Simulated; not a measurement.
## 1T-SbSI monolayer: gap against applied field, fitted and tested on a withheld row

System: 1T-SbSI monolayer, 1 I, 1 Sb and 1 S in the cell. Cell as run: a = 4.025, b = 4.025, c = 21.480 Å, angles 90.0, 90.0, 120.0°, 3 atoms. From the study “1T-SbSI monolayer in a perpendicular field”.

Method: plane-wave DFT, PBE-D3(BJ), built-in PAW (set soft_1); response to a field along the normal, atoms held; PAW set soft_1. The program's warnings: xc potential rough in thin density. Semilocal functionals give gaps that are too small, and excitons are not included. The field series itself is without spin-orbit coupling.

The smaller of the gaps on the path and on the k-mesh, counted as 0 under 0.03 eV.

Computed values, one withheld:

```
applied field (V/Å)  gap (eV)
               -0.2    1.6128
               -0.1         ?
                  0    1.5985
                0.1    1.5909
                0.2    1.5831
               0.35    1.5707
```

**Question.** Fit the rows given and predict the gap at applied field = -0.1 V/Å.

**Law.** A field shifts band edges to first order where they sit on different layers and to second order through mixing, so the gap is fitted as a parabola in the field. In symbols, E_g = c0 + c1 F + c2 F², with gap in eV.

**Fit.** Least squares on 5 rows gives c0 = 1.59851, c1 = -0.07434 and c2 = -0.014482.

```
applied field (V/Å)  computed      fit  computed − fit
               -0.2    1.6128  1.61280         0.00000
                  0    1.5985  1.59851        -0.00001
                0.1    1.5909  1.59093        -0.00003
                0.2    1.5831  1.58306         0.00004
               0.35    1.5707  1.57072        -0.00002
```

The linear term is -0.0743 eV per V/Å and the quadratic one -0.0145 eV per (V/Å)².

**Prediction.** At applied field = -0.1 V/Å the law predicts 1.60580 eV. The computed value is 1.6058 eV, within one unit of its last digit of the prediction. The row lies between fitted rows, so this is an interpolation. The miss is of the size of the rounding of the printed values.

Measured cost of this study's runs, whether or not they are used above (PBE-D3(BJ), SbSI, 3 atoms, k-mesh 12×12×1, cutoff 420 eV), all on 4 threads of Arm Neoverse V1, shared host:

| run | runs | wall time |
| --- | --- | --- |
| SCF, bands and DOS | 2 | 13 s each |
| SCF and bands | 4 | 8.3 to 9.1 s each |

[Logs are printed without paths, hosts, clocks, repeated set-up lines and the standing remarks that a program may print on its own settings, such as how far it seeks lower states.]

[Hosts, paths, dates, database ids (printed as entryN), source tags and the programs' standing remarks are cut or masked in the printed files.]

[Maps of the electrostatic potential energy from the program leave out the sawtooth potential of an applied field or a dipole correction, so their vacuum need not be flat; planar profiles and work functions include it.]
